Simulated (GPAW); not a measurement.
# HfS2 (2H monolayer): G0W0 with GPAW, start to end, part 2 of 2

How does a plane-wave GW calculation on HfS2 (2H monolayer) run from the first input to the gap?

GPAW 26.7.0; PBE and many-body steps on it, plane waves. Known limits of the many-body steps: not at the basis limit; no spin-orbit coupling.

So far. Step 3 (Ground state): The gap is indirect, with the least direct gap 0.26 eV higher. Step 4 (Empty states on the mesh, 12×12×1 mesh, 267 bands): On this mesh the gap is 1.102 eV.

### Step 5. Screening and self-energy, 12×12×1 mesh, 119 bands, screening to 48 eV

G0W0 replaces the xc potential by the self-energy, built once from these orbitals. Only a window of levels is corrected, while the sums run over the empty bands that the input names.

This step: G0W0 on PBE, plane waves, PAW.

The input, run.py:

```python
import json
import numpy as np
from gpaw.mpi import world
from gpaw.response.g0w0 import G0W0

gw = G0W0('full.gpw',
    filename='gw',
    kpts=[0, 2, 12],
    bands=(10, 14),
    ecut=48,
    nbands=119,
    truncation='2D',
    integrate_gamma='sphere',
    q0_correction=True,
    frequencies={'type': 'nonlinear', 'domega0': 0.15, 'omega2': 15.0},
    eta=0.1,
    nblocksmax=True)
gw.calculate()
res = {mode: {k: v for k, v in r.items() if k != 'sigma_eskwn'}
       for mode, r in gw.all_results.items()}

if world.rank == 0:
    with open('result.json', 'w') as f:
        json.dump(res, f, default=lambda x: x.tolist())
```

Command:

```
$ mpirun -n 8 gpaw python run.py
```

Numbers of over 12 decimals in the logs are rounded to 6 here.

The log of the run:

```text
Using integrator: PointIntegrator
NonLinearFrequencyDescriptor(from 0.000 to 108.481 eV, 182 points)
Nonperiodic BCs:  [False False  True]
Using integrator: PointIntegrator
NonLinearFrequencyDescriptor(from 0.000 to 108.481 eV, 182 points)
Nonperiodic BCs:  [False False  True]
Applying analytical 2D correction to W:
    Evaluating Gamma point contribution to W on a 13x13x1 grid
  ___  _ _ _
 |   || | | |
 | | || | | |
 |__ ||_____|
 |___|

BZ k-points: Symmetries present (total): 12

  [... matrices ...]
144 k-points: 12 x 12 x 1 Monkhorst-Pack grid + [1/24,1/24,0.000000]
19 k-points in the irreducible part of the Brillouin zone
       k-points in crystal coordinates                weights
   0:    -0.00000000   -0.00000000    0.00000000          1/144
   1:     0.08333333   -0.00000000    0.00000000          6/144
   2:     0.16666667   -0.08333333    0.00000000          6/144
   3:     0.16666667   -0.00000000    0.00000000          6/144
   4:     0.25000000   -0.08333333    0.00000000         12/144
   5:     0.25000000   -0.00000000    0.00000000          6/144
   6:     0.33333333   -0.16666667    0.00000000          6/144
   7:     0.33333333   -0.08333333    0.00000000         12/144
   8:     0.33333333   -0.00000000    0.00000000          6/144
   9:     0.33333333    0.33333333    0.00000000          2/144
          ...
  18:     0.50000000    0.50000000    0.00000000          3/144

Distributing spins, k-points and bands (1 x 3 x 4) over 1 process
Number of blocks: 8

Quasi particle states:
k-points (IBZ indices): [0, 2, 12]
Band range: (10, 14)
  [... matrices ...]
Computational parameters:
Plane wave cut-off: 48 eV
Number of bands: 119
Coulomb cutoff: 2D
Broadening: 0.1 eV

fxc modes: GW
Kernel: RPA
Using full-frequency real axis integration
Summing all q:

Calculating screened Coulomb potential
2D Coulomb truncation
NonLinearFrequencyDescriptor(from 0.000 to 108.481 eV, 182 points)
Removing empty qpoint cache files...

Calculating chi0 body with:
    Ground state adapter containing:
    Number of spins: 1
    Number of kpoints: 144
    Number of irreducible kpoints: 19
    Number of completely occupied states: 12
    Number of partially occupied states: 12
    Occupied states memory: 4.271484375 M / cpu

    Linear response parametrization:
    q_c: [-2.0816681711721685e-17, -2.0816681711721685e-17, 0.0]
    Number of frequency points: 182
    Planewave cutoff: 48.0
    Number of bands: 119
    Number of planewaves: 101
    Broadening (eta): 0.1
    comm.size: 8
    kncomm.size: 1
    blockcomm.size: 8

    Memory estimate of potentially large arrays:
        chi0_wGG: 3.541149 M / cpu
Integrating chi0 body.

Symmetries of q_c:
    Direct symmetries (Uq -> q): 12
    Indirect symmetries (TUq -> q): 12
In total 24 allowed symmetries.

  [... matrices ...]
19 groups of equivalent kpoints. 86.805556% reduction.

Integral kind: spectral function
Integrating chi0 head and wings.

Symmetries of q_c:
    Direct symmetries (Uq -> q): 12
    Indirect symmetries (TUq -> q): 12
In total 24 allowed symmetries.

  [... matrices ...]
19 groups of equivalent kpoints. 86.805556% reduction.

Integral kind: spectral function wings

Calculating chi0 body with:
    Ground state adapter containing:
    Number of spins: 1
    Number of kpoints: 144
    Number of irreducible kpoints: 19
    Number of completely occupied states: 12
    Number of partially occupied states: 12
[... the further q-points ...]

Results:
f:      Occupation numbers
eps:     KS-eigenvalues [eV]
vxc:     KS vxc [eV]
exx:     Exact exchange [eV]
sigma:   Self-energies [eV]
dsigma:  Self-energy derivatives
Z:       Renormalization factors
qp:      QP-energies [eV]

k-point 0 (0): (-0.000, -0.000, 0.000)                GW
band       f     eps     vxc     exx   sigma  dsigma       Z      qp
                                                                   GW
  10   1.000  -2.348 -16.083 -18.403   1.890  -0.358   0.736  -2.664
  11   1.000  -2.216 -14.121 -17.088   2.163  -0.378   0.726  -2.800
  12   0.000   0.850 -15.051  -9.907  -3.683  -0.379   0.725   1.910
  13   0.000   2.358 -16.548 -11.702  -3.140  -0.320   0.758   3.651

k-point 1 (2): (0.167, -0.083, 0.000)                GW
band       f     eps     vxc     exx   sigma  dsigma       Z      qp
                                                                   GW
  10   1.000  -2.745 -15.727 -18.263   2.037  -0.371   0.729  -3.109
  11   1.000  -1.943 -14.932 -17.690   2.075  -0.356   0.738  -2.446
  12   0.000   0.369 -15.187 -10.178  -3.559  -0.358   0.737   1.438
  13   0.000   2.241 -15.927 -10.712  -3.573  -0.284   0.779   3.520

k-point 2 (12): (0.417, -0.000, 0.000)                GW
band       f     eps     vxc     exx   sigma  dsigma       Z      qp
                                                                   GW
  10   1.000  -2.592 -15.590 -18.217   2.061  -0.363   0.734  -3.007
  11   1.000  -2.202 -15.129 -18.042   2.235  -0.382   0.723  -2.693
  12   0.000  -0.841 -13.573  -9.384  -3.022  -0.313   0.761   0.048
  13   0.000   2.777 -18.032 -11.904  -4.286  -0.407   0.711   4.087
```

Elapsed: 4.8 min, on 8 MPI ranks of Arm Neoverse V1, shared host; peak memory 3.9 GiB; 39 min of CPU time.

This step gave:

```yaml
g0w0_gap_on_the_points_computed: 2.495 eV
least_direct_g0w0_gap_on_the_computed_points: 2.741 eV
z_at_the_valence_top: 0.7377
z_at_the_conduction_bottom: 0.7613
starting_gap_on_the_mesh: 1.102 eV
k_of_the_valence_top: 0.1667, -0.0833, 0
k_of_the_conduction_bottom: 0.4167, 0, 0
```

The gap on the mesh goes from 1.10 eV to 2.49 eV, a correction of +1.39 eV.

Limits: finite bands, cutoff and mesh; no spin-orbit coupling. v1 is the top filled band, c1 the lowest empty one. The levels before and after the correction (eV, zero at the valence-band top of each column):

|  | conduction bottom | valence top |
| --- | --- | --- |
| Kohn-Sham | 1.10 | 0.00 |
| G0W0 | 2.49 | 0.00 |

|  | level | energy (eV) |
| --- | --- | --- |
| Kohn-Sham | (0.167 -0.083 0) v2 | -0.803 |
| Kohn-Sham | (0.167 -0.083 0) v1 | 0.000 |
| Kohn-Sham | (0.167 -0.083 0) c1 | 2.312 |
| Kohn-Sham | (0.167 -0.083 0) c2 | 4.184 |
| Kohn-Sham | (0.417 0 0) v2 | -0.649 |
| Kohn-Sham | (0.417 0 0) v1 | -0.259 |
| Kohn-Sham | (0.417 0 0) c1 | 1.102 |
| Kohn-Sham | (0.417 0 0) c2 | 4.720 |
| G0W0 | (0.167 -0.083 0) v2 | -0.663 |
| G0W0 | (0.167 -0.083 0) v1 | 0.000 |
| G0W0 | (0.167 -0.083 0) c1 | 3.885 |
| G0W0 | (0.167 -0.083 0) c2 | 5.966 |
| G0W0 | (0.417 0 0) v2 | -0.561 |
| G0W0 | (0.417 0 0) v1 | -0.246 |
| G0W0 | (0.417 0 0) c1 | 2.495 |
| G0W0 | (0.417 0 0) c2 | 6.533 |

### Step 6. Where the time went

Times are wall times on 8 MPI ranks of Arm Neoverse V1, shared host, good to a factor of about two.

| step | time | share | memory (GiB) |
| --- | --- | --- | --- |
| relaxation | 37 s | 7 % | 1.6 |
| ground state | 9.9 s | 2 % | 1.3 |
| empty states on the mesh | 3.1 min | 35 % | 8.9 |
| screening and self-energy | 4.8 min | 55 % | 3.9 |

### Step 7. What came out

| Property | Result |
| --- | --- |
| PBE gap | 1.10 eV, indirect |
| G0W0 gap on the mesh | 2.49 eV |
| GW settings | 12×12×1 mesh, 119 bands, screening to 48 eV, full frequency, Hilbert transform |
| known limits | not at the basis limit; no spin-orbit coupling |

**Reading.** G0W0 moves the gap on the mesh from 1.10 eV to 2.49 eV (+1.39 eV), with Z of 0.74 and 0.76 at the edges. Only 3 of the mesh's irreducible points were corrected, so a valley elsewhere could overtake. The dearest step here is «screening and self-energy». Bands and cutoff are finite, so the gap is not at the basis limit. The miss can reach some tenths of an eV and take either sign; the mesh is an error of its own. These stock PAW sets were not made for GW; the filled d or f shell of Hf lies in the frozen core, which bears on start and correction. In the G0W0 run levels were corrected at 3 k points alone, so a gap called «on the mesh» is the least over those, and an edge elsewhere would be missed. The many-body steps are scalar-relativistic: spin-orbit coupling is not in them.

[Paths, hosts, dates, memory and timing lines, banners, echoed tables and standing remarks are left out of the program output.]

[Logs are printed without paths, hosts, clocks, repeated set-up lines and the standing remarks that a program may print on its own settings, such as how far it seeks lower states.]

[Runs of the session that timed out or met a known fault of the program may be left out.]

[Hosts, paths, dates, database ids (printed as entryN), source tags and the programs' standing remarks are cut or masked in the printed files.]
